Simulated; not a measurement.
# MgSnO3 in I4/mcm, a phase reached by a soft mode: a soft mode frozen in, part 3 of 3

Aim: this structure of MgSnO3 in I4/mcm, a phase reached by a soft mode is to be tested for unstable modes, and one is followed downhill.

DFT PBEsol, scalar-relativistic, plane waves, PAW; PAW set soft_1.

So far. Step 5 (Energy along the mode, all amplitudes (two of the runs …): The lowest of the steps tried is the last one, at 0.6 Å, 176 meV/atom below the parent; the bottom of the well need not coincide with a step. Step 7 (The new phase in its own primitive cell): The largest force component left is 0.017 meV/Å and the pressure is -0.001 GPa, within the tolerances set. The cell now holds 11.51 Å³/atom. The relaxed cell has a = 5.373, c = 13.818 Å (conventional setting).

The structure was built from a prototype and need not be the compound's stable phase.

### 8. Modes of the new phase

A relaxed structure may still be a saddle point, so its zone-centre modes are computed. The response to a homogeneous field gives the Born charges and the dielectric tensor.

input.yaml

```yaml
crystal:
  lattice:
    - [2.6863060612, 1.5509395275, 4.6060870237]
    - [-2.6863060612, 1.5509395275, 4.6060870237]
    - [0.0, -3.1018790551, 4.6060870237]
  atoms:
    - { symbol: Mg, position: [0.25, 0.25, 0.25] }
    - { symbol: Mg, position: [0.75, 0.75, 0.75] }
    - { symbol: Sn, position: [0.5, 0.5, 0.5] }
    - { symbol: Sn, position: [0.0, 0.0, 0.0] }
    - { symbol: O, position: [0.1148251481, 0.3851748519, 0.75] }
    - { symbol: O, position: [0.8851748519, 0.6148251481, 0.25] }
    - { symbol: O, position: [0.3851748519, 0.75, 0.1148251481] }
    - { symbol: O, position: [0.6148251481, 0.25, 0.8851748519] }
    - { symbol: O, position: [0.75, 0.1148251481, 0.3851748519] }
    - { symbol: O, position: [0.25, 0.8851748519, 0.6148251481] }
kpoints:
  mp_grid: { grid: [6, 6, 6] }
hamiltonian:
  xc: pbesol
  pseudopotentials: { kind: paw, paw: { folder: soft_1 }, xc_functional: pbe }
scf:
  occupations: { method: fixed }
output:
  eigenvalues: true
phonons:
  method: dfpt
  dielectric: true
  rigid_motions: translations
```

Started as:

```
$ dft run input.yaml --threads 8 --pin off --max-ram 16384MiB --backend cpu --events-out ev --progress --plain --runs-dir out
```

Numbers of over 12 decimals in the logs are rounded to 6 here.

The program printed:

```text
[...]
Crystal: 10 atoms, lattice volume = 115.142 Å³
Basis set: ecut = 420 eV, 2235 PW (Γ), exchange–correlation on 80×80×80 points (8 copies of the dense FFT grid, shifted against one another)
Bands: 52, of which v1, the nominal top of the filled ones, is band 42 counted from 1 (41 counted from 0)
Symmetry: 12 space group operations
k-points: 112 of 216 (irreducible under 1 space group operation, time reversal used)
[...]
SCF iter   1: F=—  HF=-19094.988747 eV  |F-HF|=—  |Δ(HF+E_count)|=         —  Δρ=7.05e-2  dr2=4.33e0  ethr=3.10e-3  ⟨swp⟩=4.1  Hψ=22145  notcnv=0  defer=846
[...]
SCF iter  10: F=-19094.054409 eV  HF=-19094.054409 eV  |F-HF|=3.64e-12  |Δ(HF+E_count)|=  5.53e-10  Δρ=2.49e-7  dr2=6.04e-11  ethr=1.00e-12  ⟨swp⟩=15.7  Hψ=42156  notcnv=0
SCF 1 converged in 10 iterations: F = -19094.054409 eV  dr2 = 6.04e-11
[...]
NSCF: frozen V_eff on 6 k-points
[...]
Bands: 43, of which v1, the nominal top of the filled ones, is band 42 counted from 1 (41 counted from 0)
k-points: 28 of 216
[...]
Eigensolver: Dense (28 Hₖ)
SCF iter   1: F=—  HF=-19093.646712 eV  |F-HF|=—  |Δ(HF+E_count)|=         —  Δρ=6.29e-4  dr2=1.29e-4  ethr=1.00e-1
[...]
SCF iter   5: F=-19093.646882 eV  HF=-19093.646882 eV  |F-HF|=5.72e-9  |Δ(HF+E_count)|=   2.21e-8  Δρ=7.01e-6  dr2=3.97e-8  ethr=5.83e-10
SCF 1 converged in 5 iterations: F = -19093.646882 eV  dr2 = 3.97e-8
[...]
SCF converged after 10 iterations
Free energy (F): -19094.054409 eV
[...]
Internal energy: -19094.054409 eV  (E = F + TS)
E sigma→0 (E₀):  -19094.054409 eV
Fermi energy:    8.061192 eV
[...]
--- Band table (eV; the first three rows and the last of 112) ---
  k-point 0: bands = [... 38 lower, 7.7094, 7.7833, 7.7833, 8.0437, 10.2692, 15.0954, 15.2435, 16.3515, ... 6 higher]
  k-point 1: bands = [... 38 lower, 7.5941, 7.8382, 7.8642, 8.0460, 10.8879, 15.0157, 15.3304, 15.6568, ... 6 higher]
  k-point 2: bands = [... 38 lower, 7.4389, 7.7337, 7.9278, 8.0049, 12.0182, 14.2698, 14.9660, 16.0222, ... 6 higher]
  k-point 111: bands = [... 38 lower, 7.5728, 7.5728, 7.5728, 7.5728, 13.2013, 13.2013, 15.9812, 15.9812, ... 6 higher]
[...]
ASR residual: 1.506e-4 → 0.000e0 eV/Å²; symmetrization residual: 1.560e-5 eV/Å²
[...]
ε∞ (high-frequency dielectric tensor):
        4.087609     0.000000     0.000000
        0.000000     4.087609    -0.000000
        0.000000    -0.000000     4.303984
[...]
Born effective charges Z* (e; rows j = field, columns β = displacement):
    site 0:
         2.15927   -0.00000    0.00000
        -0.00000    2.15927   -0.00000
        -0.00000   -0.00000    2.21520
    site 1:
         2.15927   -0.00000    0.00000
        -0.00000    2.15927   -0.00000
         0.00000   -0.00000    2.21520
    site 2:
         4.14119   -0.55285   -0.00000
         0.55285    4.14119   -0.00000
         0.00000   -0.00000    4.14561
    site 3:
         4.14119    0.55285    0.00000
        -0.55285    4.14119   -0.00000
        -0.00000   -0.00000    4.14561
    site 4:
        -1.85384   -0.00000    0.00000
        -0.00000   -2.34646   -0.54743
        -0.00000   -0.64074   -2.12027
    site 5:
        -1.85384    0.00000    0.00000
        -0.00000   -2.34646   -0.54743
         0.00000   -0.64074   -2.12027
    site 6:
        -2.22331    0.21331   -0.47409
         0.21331   -1.97700    0.27372
        -0.55490    0.32037   -2.12027
    site 7:
        -2.22331    0.21331   -0.47409
         0.21331   -1.97700    0.27372
        -0.55490    0.32037   -2.12027
    site 8:
        -2.22331   -0.21331    0.47409
        -0.21331   -1.97700    0.27372
         0.55490    0.32037   -2.12027
    site 9:
        -2.22331   -0.21331    0.47409
        -0.21331   -1.97700    0.27372
         0.55490    0.32037   -2.12027
  Z* charge neutrality: 2.400e-2 e pre-enforcement
[...]
optical modes at Γ without the LO–TO term, one row a degenerate level:
      ω (cm⁻¹)  modes    IR ((D/Å)²/amu)
       -211.13      1            27.4302
       -146.53      1             0.0000
         53.03      2            10.9324
        155.47      2             0.0000
        221.98      2             3.3016
        230.95      1             5.8487
        254.32      1             0.0000
[...]
optical modes at Γ + LO–TO along q̂ = [1.0000, 0.0000, 0.0000]:
      ω (cm⁻¹)  modes    IR ((D/Å)²/amu)
[...]
optical modes at Γ + LO–TO along q̂ = [0.0000, 1.0000, 0.0000]:
      ω (cm⁻¹)  modes    IR ((D/Å)²/amu)
[...]
optical modes at Γ + LO–TO along q̂ = [0.0000, 0.0000, 1.0000]:
      ω (cm⁻¹)  modes    IR ((D/Å)²/amu)
[...]
307.74      1            10.2296
        311.31      2             3.1577
        356.53      2             0.0000
        369.34      1             0.0000
        472.48      1             0.0000
        498.63      2             0.0000
        519.10      1             0.0000
        523.79      2            85.8758
        570.39      2             0.0000
        639.92      2             7.9697
        690.10      1             0.0000
        695.05      1            43.7062
```

Wall time 16 min (8 threads of Arm Neoverse V2, shared host); peak memory 2.9 GiB.

Numbers from this step:

```
sum-rule residual before enforcement                    : 1.51e-4 eV/Å²
miss of the charge sum rule                             : 0.02400 e
estimated error of the dielectric tensor                : 0.02388
estimated error of the Born charges                     : 0.03141 e
point group                                             : -3m
highest optical mode at the zone centre (no LO-TO term) : 690.1 cm⁻¹
lowest optical zone-centre mode                         : -211.1 cm⁻¹
mean high-frequency dielectric constant                 : 4.160
largest Born charge (third of the trace)                : 4.143 e
top of the zone-centre spectrum with the field          : 726.5 cm⁻¹
```

Without the LO-TO term. Patterns of degenerate modes are one choice out of their space. Modes at Γ, with each element's share of the kinetic energy (negative means imaginary):

```csv
mode,frequency (cm⁻¹),symmetry,Mg %,Sn %,O %
1,-211.1,A2u,61,0,39
2,-146.5,A2g,90,0,10
3,0.0,acoustic,13,62,25
4,0.0,acoustic,13,62,25
5,0.0,acoustic,13,62,25
6,53.0,Eu,7,0,92
7,53.0,Eu,7,0,92
8,155.5,Eg,18,0,82
9,155.5,Eg,18,0,82
10,222.0,Eu,8,82,9
11,222.0,Eu,8,82,9
12,230.9,A2u,26,32,42
13,254.3,A1u,0,98,2
14,311.3,Eu,36,48,16
15,311.3,Eu,36,48,16
16,356.5,Eg,58,0,42
17,356.5,Eg,58,0,42
18,369.3,A2g,10,0,90
19,472.5,A1g,0,0,100
20,498.6,Eg,0,0,100
21,498.6,Eg,0,0,100
22,519.1,A1u,0,2,98
23,523.8,Eu,33,3,63
24,523.8,Eu,33,3,63
25,570.4,Eg,24,0,76
26,570.4,Eg,24,0,76
27,576.4,A2u,0,6,94
28,639.9,Eu,3,3,94
29,639.9,Eu,3,3,94
30,690.1,A2g,0,0,100
```

Optical modes at the zone centre, without and with the macroscopic field of the longitudinal modes; each column is sorted by frequency, so a row need not hold one and the same mode. Modes with and without the field, by row:

```csv
rank among optical modes,no field (cm⁻¹),"q along (1, 0, 0) (cm⁻¹)","q along (0, 0, 1) (cm⁻¹)"
1,-211.1,-211.1,-146.5
2,-146.5,-146.5,53
3,53,53,53
4,53,120.9,121.2
5,155.5,155.5,155.5
6,155.5,155.5,155.5
7,222,222,222
8,222,230.9,222
9,230.9,232.2,254.3
10,254.3,254.3,307.7
11,311.3,311.3,311.3
12,311.3,317.7,311.3
13,356.5,356.5,356.5
14,356.5,356.5,356.5
15,369.3,369.3,369.3
16,472.5,472.5,472.5
17,498.6,498.6,498.6
18,498.6,498.6,498.6
19,519.1,519.1,519.1
20,523.8,523.8,523.8
21,523.8,570.4,523.8
22,570.4,570.4,570.4
23,570.4,576.4,570.4
24,576.4,622.6,639.9
25,639.9,639.9,639.9
26,639.9,690.1,690.1
27,690.1,726.5,695
```

Born charge (rows field, columns displacement) (e), principal values of the symmetric part by kind of site:

```csv
atom,atoms with these values,low,middle,high,mean
Mg1,2,2.16,2.16,2.22,2.18
Sn3,2,4.14,4.14,4.15,4.14
O5,6,-2.84,-1.85,-1.63,-2.11
```

In full for Sn3:

```
 4.14 -0.55  0.00
 0.55  4.14  0.00
 0.00  0.00  4.15
```

High-frequency dielectric tensor:

```
4.09 0.00 0.00
0.00 4.09 0.00
0.00 0.00 4.30
```

Transverse modes; imaginary modes are left out. Lines of the infrared spectrum (strongest = 100):

```csv
position (cm⁻¹),label,relative intensity
53,Eu,13
156,Eg,0.0
222,Eu,3.8
231,A2u,6.8
254,A1u,0.0
311,Eu,3.7
356,Eg,0.0
369,A2g,0.0
472,A1g,0.0
499,Eg,0.0
519,A1u,0.0
524,Eu,100
570,Eg,0.0
576,A2u,29
640,Eu,9.3
690,A2g,0.0
```

Before it was imposed, the acoustic sum rule was missed by 1.5e-4 eV/Å² and the charge sum rule by 0.024 e. Small misses are needed for a sound result but don't prove that mesh and cutoff are converged. The lowest optical mode is imaginary, 211.1i cm⁻¹, so the energy falls along it.

### 9. Summary of results

| Quantity | Value |
| --- | --- |
| unstable mode of the parent | q = (0, 0, 0), 288i cm⁻¹ |
| depth at the lowest point sampled | 176 meV/atom |
| largest atomic shift at that point | 0.6 Å |
| space group reached (within 0.01 Å) | R-3c |
| energy gained over the parent (first relaxation, on the mesh of the frozen mode) | 238 meV/atom |
| volume per atom, phase reached | 11.5 Å³ |
| gap on the k-mesh, phase reached | 2.21 eV |
| lowest optical zone-centre mode, phase reached | -211 cm⁻¹ |
| highest optical mode at the zone centre (no LO-TO term), phase reached | 690 cm⁻¹ |

Along this mode the structure falls into R-3c, 238 meV/atom below the parent. At the parent's cell the well is 175.6 meV/atom deep on the steps tried, with its lowest point at a shift of 0.6 Å. That is the last step tried, so the steps alone don't bracket the bottom of the well. Relaxing atoms and cell changes the gain by +62.50 meV/atom against the lowest step (energies at zero smearing). The new phase still has an imaginary mode at the zone centre of its cell, so it is a saddle point on the way to a lower structure. Of the 2 patterns followed to their end from this parent, this one reaches the lowest energy. Each path keeps the symmetry of its pattern, so a lower phase may lie along a pattern not tried. With the field response the log warns that the k mesh is coarse for the force constants too, so the frequencies may not be converged. Spin-orbit coupling is left out, which can matter for the heavy elements here. The PAW files were made for PBE and serve the other functionals too. The starting cell was built on a prototype and not taken from a measurement, so the phase need not exist.

[Logs are printed without paths, hosts, clocks, repeated set-up lines and the standing remarks that a program may print on its own settings, such as how far it seeks lower states.]

[Hosts, paths, dates, database ids (printed as entryN), source tags and the programs' standing remarks are cut or masked in the printed files.]
